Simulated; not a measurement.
# AgCl(001) slab, 2 layers: a soft mode frozen in, part 2 of 3

Which phase does AgCl(001) slab, 2 layers fall into along its unstable mode, and how much energy does it gain?

DFT LDA, scalar-relativistic, plane waves, PAW; PAW set soft_1.

So far, highest frequency on the path or at a solved wavevector (cm⁻¹): step 2 (response at finite wavevector) 212. Also lowest frequency on the path (cm⁻¹): step 2 -73.4.

### 6. Relaxing from the distorted cell

Starting from the lowest point found, all atoms and the cell are let go, so that strain and other modes of the same symmetry can join in.

File input.yaml:

```yaml
crystal:
  lattice:
    - [2.4765125079, 2.4765125079, 0.0]
    - [-4.9530250158, 4.9530250158, 0.0]
    - [0.0, 0.0, 31.138867113]
  atoms:
    - { symbol: Ag, position: [0.0, 0.0, 0.22859081] }
    - { symbol: Ag, position: [0.0, 0.5, 0.22859081] }
    - { symbol: Ag, position: [0.5091161807, 0.25, 0.2780107932] }
    - { symbol: Ag, position: [0.4908838193, 0.75, 0.2780107932] }
    - { symbol: Cl, position: [0.4086319293, 0.25, 0.1943477876] }
    - { symbol: Cl, position: [0.5913680707, 0.75, 0.1943477876] }
    - { symbol: Cl, position: [0.0, 0.5, 0.3122538156] }
    - { symbol: Cl, position: [0.0, 0.0, 0.3122538156] }
  periodic: [true, true, false]
kpoints:
  mp_grid: { grid: [6, 4, 1] }
hamiltonian:
  xc: lda
  pseudopotentials: { kind: paw, paw: { folder: soft_1 }, xc_functional: pbe }
scf:
  occupations: { method: fixed }
output:
  forces: true
  stress: true
  eigenvalues: true
  write_density: true
  write_potential: true
  elf: true
  volumetric_format: npy
relax:
  adjacent_minimum: "off"
  f_tol: 0.002
  max_steps: 120
  cell: { stress_2d_tol: 0.005 }
```

Launch:

```bash
> dft run input.yaml --threads 8 --pin off --max-ram 16384MiB --backend cpu --events-out ev --progress --plain --runs-dir out
```

Numbers of over 12 decimals in the logs are rounded to 6 here.

What it wrote:

```text
[...]
Crystal: 8 atoms, lattice volume = 763.913 Å³
Basis set: ecut = 420 eV, 14877 PW (Γ)
Bands: 63, of which v1, the nominal top of the filled ones, is band 52 counted from 1 (51 counted from 0)
Symmetry: 4 space group operations
[...]
k-points: 12 of 24
[...]
SCF iter   1: F=—  HF=-34012.521848 eV  |F-HF|=—  |Δ(HF+E_count)|=         —  Δρ=1.89e-2  dr2=4.74e0  ethr=3.10e-3  ⟨swp⟩=8.1  Hψ=3492  notcnv=0  defer=105
[...]
SCF iter  10: F=-34011.212342 eV  HF=-34011.212341 eV  |F-HF|=1.56e-8  |Δ(HF+E_count)|=   4.91e-8  Δρ=1.73e-6  dr2=2.67e-8  ethr=9.62e-11  ⟨swp⟩=42.9  Hψ=11078  notcnv=0
SCF 1 converged in 10 iterations: F = -34011.212342 eV  dr2 = 2.67e-8
[...]
relax step   1: F+E_penalty+E_count = -34011.21234151 eV  Δ(F+E_penalty+E_count) = +0.000e0 eV  max|allowed force component| = 1.221e-1 eV/Å  Δτ_max = 0.0000 Å  P = +0.562 N/m  Ω = 763.913 Å³  fix = [c, alpha, beta]  reactions: c +0.000 N/m  (10 SCF iters, dr2 threshold 1.00e-7 eV, accepted)
Crystal: 8 atoms, lattice volume = 769.992 Å³
Basis set: ecut = 420 eV, 15025 PW (Γ)
[...]
iter 1 solved again at ethr=1.61e-6 eV; its pass at ethr=3.10e-3 eV (dr2=1.68e-3 eV) is discarded
[...]
SCF iter   7: F=-34011.218715 eV  HF=-34011.218715 eV  |F-HF|=5.68e-10  |Δ(HF+E_count)|=   2.05e-9  Δρ=6.01e-7  dr2=3.03e-9  ethr=2.72e-11  ⟨swp⟩=10.0  Hψ=5989  notcnv=0
SCF 2 converged in 7 iterations: F = -34011.218715 eV  dr2 = 3.03e-9
relax step   2: F+E_penalty+E_count = -34011.21871458 eV  Δ(F+E_penalty+E_count) = -6.373e-3 eV  max|allowed force component| = 6.138e-2 eV/Å  Δτ_max = 0.0133 Å  P = +0.051 N/m  Ω = 769.992 Å³  energy of the carried Pulay correction = -2.478e-4 eV  fix = [c, alpha, beta]  reactions: c +0.000 N/m  (7 SCF iters, dr2 threshold 8.00e-7 eV, accepted)
Crystal: 8 atoms, lattice volume = 772.161 Å³
Basis set: ecut = 420 eV, 15073 PW (Γ)
[...]
SCF iter   5: F=-34011.220330 eV  HF=-34011.220330 eV  |F-HF|=6.54e-8  |Δ(HF+E_count)|=   8.80e-8  Δρ=4.29e-6  dr2=1.16e-7  ethr=2.26e-10  ⟨swp⟩=30.3  Hψ=10031  notcnv=0
SCF 3 converged in 5 iterations: F = -34011.220330 eV  dr2 = 1.16e-7
relax step   3: F+E_penalty+E_count = -34011.22032981 eV  Δ(F+E_penalty+E_count) = -1.615e-3 eV  max|allowed force component| = 1.914e-2 eV/Å  Δτ_max = 0.0088 Å  P = -0.024 N/m  Ω = 772.161 Å³  energy of the carried Pulay correction = -3.357e-4 eV  fix = [c, alpha, beta]  reactions: c +0.000 N/m  (5 SCF iters, dr2 threshold 2.35e-7 eV, accepted)
[...]
relax step   4: F+E_penalty+E_count = -34011.22093085 eV  Δ(F+E_penalty+E_count) = -6.010e-4 eV  max|allowed force component| = 3.417e-3 eV/Å  Δτ_max = 0.0098 Å  P = -0.002 N/m  Ω = 773.207 Å³  energy of the carried Pulay correction = -3.781e-4 eV  fix = [c, alpha, beta]  reactions: c +0.000 N/m  (6 SCF iters, dr2 threshold 2.29e-8 eV, accepted)
[...]
relax step   5: F+E_penalty+E_count = -34011.22096527 eV  Δ(F+E_penalty+E_count) = -3.442e-5 eV  max|allowed force component| = 4.128e-4 eV/Å  Δτ_max = 0.0032 Å  P = -0.002 N/m  Ω = 773.120 Å³  energy of the carried Pulay correction = -3.745e-4 eV  fix = [c, alpha, beta]  reactions: c +0.000 N/m  (6 SCF iters, dr2 threshold 7.30e-10 eV, accepted)
[...]
relax step   6: F+E_penalty+E_count = -34011.22096866 eV  Δ(F+E_penalty+E_count) = -3.385e-6 eV  max|allowed force component| = 2.473e-4 eV/Å  Δτ_max = 0.0001 Å  P = -0.000 N/m  Ω = 773.072 Å³  energy of the carried Pulay correction = -3.726e-4 eV  fix = [c, alpha, beta]  reactions: c +0.000 N/m  (6 SCF iters, dr2 threshold 4.45e-11 eV, accepted)
[...]
SCF iter   1: F=—  HF=-34011.220398 eV  |F-HF|=—  |Δ(HF+E_count)|=         —  Δρ=2.71e-5  dr2=3.10e-7  ethr=1.64e-6  ⟨swp⟩=5.8  Hψ=6355  notcnv=0  defer=108
eigensolver tolerance schedule: the retry pair's looser diagonalisation over-reported the residual by 5500.34 of it (diagonalisation noise at an unbounded share of the residual, at the tolerance the schedule requests for it); recorded, not acted on — ethr = c·dr2/N_el stays at c = 1.0e-1
[...]
SCF iter   2: F=—  HF=-34011.221073 eV  |F-HF|=—  |Δ(HF+E_count)|=   6.75e-4  Δρ=1.37e-5  dr2=1.73e-7  ethr=2.98e-10  ⟨swp⟩=6.0  Hψ=3018  notcnv=0  defer=108
[...]
SCF iter  10: F=-34011.221336 eV  HF=-34011.221336 eV  |F-HF|=2.91e-11  |Δ(HF+E_count)|=  2.84e-10  Δρ=1.76e-9  dr2=3.05e-14  ethr=1.00e-12  ⟨swp⟩=34.9  Hψ=7436  notcnv=0
SCF 7 converged in 10 iterations: F = -34011.221336 eV  dr2 = 3.05e-14
relax step   7: F+E_penalty+E_count = -34011.22133560 eV  Δ(F+E_penalty+E_count) = -3.669e-4 eV  max|allowed force component| = 2.633e-4 eV/Å  Δτ_max = 0.0000 Å  P = -0.001 N/m  Ω = 773.072 Å³  fix = [c, alpha, beta]  reactions: c +0.000 N/m  stress off target by 1.36e-3 N/m on what of the cell is left free  SCF on the basis re-selected at this cell (its energy is not comparable with the rows above)  (10 SCF iters)
basis re-selected at this cell: Δ(F+E_penalty+E_count) = -3.669e-4 eV, ΔP = -0.001 N/m vs the last step (what re-selecting the basis moved, of the pressure what is left beyond the Pulay correction that the steps carried, after the strain that the cell walked since its last selection, with what the two solves' SCF thresholds leave and, on support functions, any second-order correction that the steps lacked; it is no m [...]
[...]
SCF converged after 10 iterations
Free energy (F): -34011.221336 eV
[...]
Internal energy: -34011.221336 eV  (E = F + TS)
E sigma→0 (E₀):  -34011.221336 eV
Fermi energy:    -6.895559 eV
[...]
--- Forces (eV/Å), atoms counted from 1 ---
  atom   1  Ag    -0.00000000     0.00000000    -0.00007885
  atom   2  Ag     0.00000000     0.00000000    -0.00007885
  atom   3  Ag     0.00006145     0.00006145    -0.00001588
  atom   4  Ag    -0.00006145    -0.00006145    -0.00001588
  atom   5  Cl    -0.00026328    -0.00026328     0.00004698
  atom   6  Cl     0.00026328     0.00026328     0.00004698
  atom   7  Cl     0.00000000     0.00000000    -0.00014938
  atom   8  Cl    -0.00000000     0.00000000    -0.00014938
  max |Σ_I F_I| component: 3.94e-4 eV/Å
--- 2D stress c σ (N/m, compression-positive) ---
       -0.001237      -0.000122      -0.000000
       -0.000122      -0.001237      -0.000000
        0.000000       0.000000       0.000000
  P = ½ c Tr σ = -0.0012 N/m
--- Band table (eV; the first three rows and the last of 12) ---
  k-point 0: bands = [... 48 lower, -7.2134, -7.1587, -7.1129, -6.8956, -5.3631, -3.0252, -3.0125, -2.9169, ... 7 higher]
  k-point 1: bands = [... 48 lower, -7.2626, -7.2427, -7.2152, -6.9648, -5.0549, -3.7850, -2.4422, -1.8729, ... 7 higher]
  k-point 2: bands = [... 48 lower, -7.2758, -7.2758, -7.2544, -7.2544, -4.4589, -4.4589, -1.2596 (-1.2596°), -1.2596 (-1.2596°), ... 7 higher]
  k-point 11: bands = [... 48 lower, -7.2606, -7.2606, -7.2272, -7.2272, -2.7210, -2.7210, -2.4037, -2.4037, ... 7 higher]
  ° read free of the cell's end (the report's vacuum.weakly_bound_levels)
[...]
--- Relaxed structure (6 steps of the walk, 6 accepted, 1 SCFs on fresh bases) ---
  F+E_penalty+E_count = -34011.22133560 eV   max|allowed force component| = 2.633e-4 eV/Å   (the final SCF, on the basis selected at the relaxed cell)
  cell:  # Å, volume = 773.0724 Å³
    - [2.506023, 2.506023, 0.0]
    - [-4.953389, 4.953389, 0.0]
    - [0.0, 0.0, 31.138867113]
  atoms:
    - { symbol: Ag, position: [0, 0, 0.229332] }
    - { symbol: Ag, position: [0.0, 0.500000, 0.229332] }
    - { symbol: Ag, position: [0.515388, 0.25, 0.277713] }
    - { symbol: Ag, position: [0.484612, 0.750000, 0.277713] }
    - { symbol: Cl, position: [0.401942, 0.250000, 0.194048] }
    - { symbol: Cl, position: [0.598058, 0.750000, 0.194048] }
    - { symbol: Cl, position: [0.0, 0.500000, 0.312110] }
    - { symbol: Cl, position: [0, 0, 0.312110] }
```

The job ended after 67 s (8 threads of Arm Neoverse V1, shared host; peak memory 2.1 GiB).

The steps of the relaxation:

```csv
step,energy less that of the first step (eV),largest force component (eV/Å),volume (Å³)
1,0.0000,0.1221,763.91
2,-0.0064,0.0614,769.99
3,-0.0080,0.0191,772.16
4,-0.0086,0.0034,773.21
5,-0.0086,0.0004,773.12
6,-0.0086,0.0002,773.07
7*,-0.0090,0.0003,773.07
```

Relaxation steps marked * repeat the geometry before them on a plane-wave basis chosen anew for their cell, so energy and pressure can jump there.

Forces are held to the 4 operations that the run works with; a distortion that breaks them can't arise in this run.

```csv
cell as run,before,after,change
a (Å),3.502,3.544,+1.2 %
b (Å),7.005,7.005,+0.0 %
```

The atoms that moved most (Å, along periodic axes as changes of fractional coordinates times the final cell, across vacuum about the mean position):

```csv
atom,dx,dy,dz,length
Cl6,0.017,0.017,-0.009,0.025
Cl5,-0.017,-0.017,-0.009,0.025
Ag3,0.016,0.016,-0.009,0.024
Ag4,-0.016,-0.016,-0.009,0.024
Ag1,0.000,0.000,0.023,0.023
Ag2,0.000,0.000,0.023,0.023
```

This step gave:

| Quantity | Value |
| --- | --- |
| gap on the k-mesh | 1.532 eV |
| area per atom | 3.103 Å² |

Valence density in the bc plane at fractional x = 1.000, with atoms of Ag and Cl within 0.2 Å of it. It is the smooth field of the valence electrons, not physical close to the nuclei.

Ten steps, logarithmic in the rise over the least value, from '0' (0 e/Å³) to '9' (14 e/Å³), each cell a mean:
```
00000000000000000000
00000000000000000000
00000000000000000000
00000000000000000000
00000000000000000000
00000000000000000000
00000000000000000000
00000000000000000000
00000000000000000000
00000000000000000000
00000000000000000000
00000000000000000000
00000000000000000000
00000000000000000000
00000000000000000000
32100001223210000122
55421013455542101345
54211111345421111134
98521113799852111379
22111111122211111112
00000000000000000000
00000000000000000000
00000000000000000000
00000000000000000000
```
Columns run along b (7.0 Å), rows up along c (31.1 Å). Atoms in or near the plane, at fractional coordinates: Ag at (0.00, 0.23), Ag at (0.50, 0.23), Cl at (0.50, 0.31), Cl at (0.00, 0.31).

ELF in the bc plane at fractional x = 1.000, with atoms of Ag and Cl within 0.2 Å of it. It is the smooth field of the valence electrons, not physical close to the nuclei.

Values, 13 rows by 16 columns, each cell a mean:
```
0.00 0.00 0.00 0.00 0.00 0.00 0.00 0.00 0.00 0.00 0.00 0.00 0.00 0.00 0.00 0.00
0.00 0.00 0.00 0.00 0.00 0.00 0.00 0.00 0.00 0.00 0.00 0.00 0.00 0.00 0.00 0.00
0.00 0.00 0.00 0.00 0.00 0.00 0.00 0.00 0.00 0.00 0.00 0.00 0.00 0.00 0.00 0.00
0.00 0.00 0.00 0.00 0.00 0.00 0.00 0.00 0.00 0.00 0.00 0.00 0.00 0.00 0.00 0.00
0.00 0.00 0.00 0.00 0.00 0.00 0.00 0.00 0.00 0.00 0.00 0.00 0.00 0.00 0.00 0.00
0.00 0.00 0.00 0.00 0.00 0.00 0.00 0.00 0.00 0.00 0.00 0.00 0.00 0.00 0.00 0.00
0.00 0.00 0.00 0.00 0.00 0.00 0.00 0.00 0.00 0.00 0.00 0.00 0.00 0.00 0.00 0.00
0.01 0.01 0.00 0.00 0.00 0.00 0.01 0.01 0.01 0.01 0.00 0.00 0.00 0.00 0.01 0.01
0.56 0.63 0.49 0.13 0.05 0.33 0.59 0.60 0.56 0.63 0.49 0.13 0.05 0.33 0.59 0.60
0.54 0.47 0.31 0.11 0.08 0.21 0.41 0.52 0.54 0.47 0.31 0.11 0.08 0.21 0.41 0.52
0.27 0.19 0.12 0.14 0.15 0.12 0.16 0.24 0.27 0.19 0.12 0.14 0.15 0.12 0.16 0.24
0.00 0.00 0.00 0.01 0.01 0.00 0.00 0.00 0.00 0.00 0.00 0.01 0.01 0.00 0.00 0.00
0.00 0.00 0.00 0.00 0.00 0.00 0.00 0.00 0.00 0.00 0.00 0.00 0.00 0.00 0.00 0.00
```
Columns run along b (7.0 Å), rows up along c (31.1 Å). Atoms in or near the plane, at fractional coordinates: Ag at (0.00, 0.23), Ag at (0.50, 0.23), Cl at (0.50, 0.31), Cl at (0.00, 0.31).

Electrostatic potential energy in the bc plane at fractional x = 1.000, with atoms of Ag and Cl within 0.2 Å of it. With pseudopotentials it is smooth inside the atoms' cores, unlike the true potential.

Values in eV, 13 rows by 16 columns, each cell a mean:
```
  0   0   0   0   0   0   0   0   0   0   0   0   0   0   0   0
  0   0   0   0   0   0   0   0   0   0   0   0   0   0   0   0
  0   0   0   0   0   0   0   0   0   0   0   0   0   0   0   0
  0   0   0   0   0   0   0   0   0   0   0   0   0   0   0   0
  0   0   0   0   0   0   0   0   0   0   0   0   0   0   0   0
  0   0   0   0   0   0   0   0   0   0   0   0   0   0   0   0
  0   0   0   0   0   0   0   0   0   0   0   0   0   0   0   0
  0   0   0   0   0   0   0   0   0   0   0   0   0   0   0   0
-14 -12  -4  -1  -1  -2  -9 -14 -14 -12  -4  -1  -1  -2  -9 -14
-20 -18  -8  -3  -3  -5 -14 -20 -20 -18  -8  -3  -3  -5 -14 -20
-11 -11  -5  -2  -2  -3  -8 -12 -11 -11  -5  -2  -2  -3  -8 -12
  0   0   0   0   0   0   0   0   0   0   0   0   0   0   0   0
  0   0   0   0   0   0   0   0   0   0   0   0   0   0   0   0
```
Columns run along b (7.0 Å; values clipped at the 3rd and 97th percentile), rows up along c (31.1 Å). Atoms in or near the plane, at fractional coordinates: Ag at (0.00, 0.23), Ag at (0.50, 0.23), Cl at (0.50, 0.31), Cl at (0.00, 0.31).

The distorted start has space group Pma2; the relaxation ends in Pma2.

### 7. The new phase in its own primitive cell

The relaxed structure is symmetrised, reduced to its primitive cell and relaxed tightly, as its phonons need.

File input.yaml:

```yaml
crystal:
  lattice:
    - [2.5060225213, 2.5060225213, 0.0]
    - [-4.9533885241, 4.9533885241, 0.0]
    - [0.0, 0.0, 31.138867113]
  atoms:
    - { symbol: Ag, position: [0.0, 0.0, 0.2293318281] }
    - { symbol: Ag, position: [0.0, 0.5, 0.2293318281] }
    - { symbol: Ag, position: [0.5153876508, 0.25, 0.2777134688] }
    - { symbol: Ag, position: [0.4846123492, 0.75, 0.2777134688] }
    - { symbol: Cl, position: [0.401941538, 0.25, 0.1940476729] }
    - { symbol: Cl, position: [0.598058462, 0.75, 0.1940476729] }
    - { symbol: Cl, position: [0.0, 0.5, 0.3121102366] }
    - { symbol: Cl, position: [0.0, 0.0, 0.3121102366] }
  periodic: [true, true, false]
kpoints:
  mp_grid: { grid: [6, 4, 1] }
hamiltonian:
  xc: lda
  pseudopotentials: { kind: paw, paw: { folder: soft_1 }, xc_functional: pbe }
scf:
  occupations: { method: fixed }
output:
  forces: true
  stress: true
  eigenvalues: true
relax:
  adjacent_minimum: "off"
  f_tol: 0.001
  max_steps: 60
  cell: { stress_2d_tol: 0.002 }
```

What it wrote:

```text
[...]
Crystal: 8 atoms, lattice volume = 773.072 Å³
Basis set: ecut = 420 eV, 15065 PW (Γ)
Bands: 63, of which v1, the nominal top of the filled ones, is band 52 counted from 1 (51 counted from 0)
Symmetry: 4 space group operations
[...]
k-points: 12 of 24
[...]
- [0.0, 0.0, 31.138867113]
  atoms:
    - { symbol: Ag, position: [0.0, 0.0, 0.229332] }
    - { symbol: Ag, position: [0.0, 0.5, 0.229332] }
    - { symbol: Ag, position: [0.515388, 0.250000, 0.277713] }
    - { symbol: Ag, position: [0.484612, 0.750000, 0.277713] }
    - { symbol: Cl, position: [0.401942, 0.250000, 0.194048] }
    - { symbol: Cl, position: [0.598058462, 0.750000, 0.194048] }
    - { symbol: Cl, position: [0.0, 0.5, 0.312110] }
    - { symbol: Cl, position: [0.0, 0.0, 0.312110] }
[key lines of the parts left out:]
SCF converged after 11 iterations
Free energy (F): -34011.221336 eV
Fermi energy:    -6.895559 eV
P = ½ c Tr σ = -0.0012 N/m
```

It took 24 s on 8 threads; peak memory 2.1 GiB; 3.1 min of CPU time.

Little changed from the start: no atom moved by 0.005 Å and no cell edge by 0.1 %.

Numbers from this step:

- direct gap on mesh: 1.532 eV

The largest force component left is 0.26 meV/Å, within the tolerances set.

(Part 2 of 3 ends here.)

[Logs are printed without paths, hosts, clocks, repeated set-up lines and the standing remarks that a program may print on its own settings, such as how far it seeks lower states.]

[Hosts, paths, dates, database ids (printed as entryN), source tags and the programs' standing remarks are cut or masked in the printed files.]
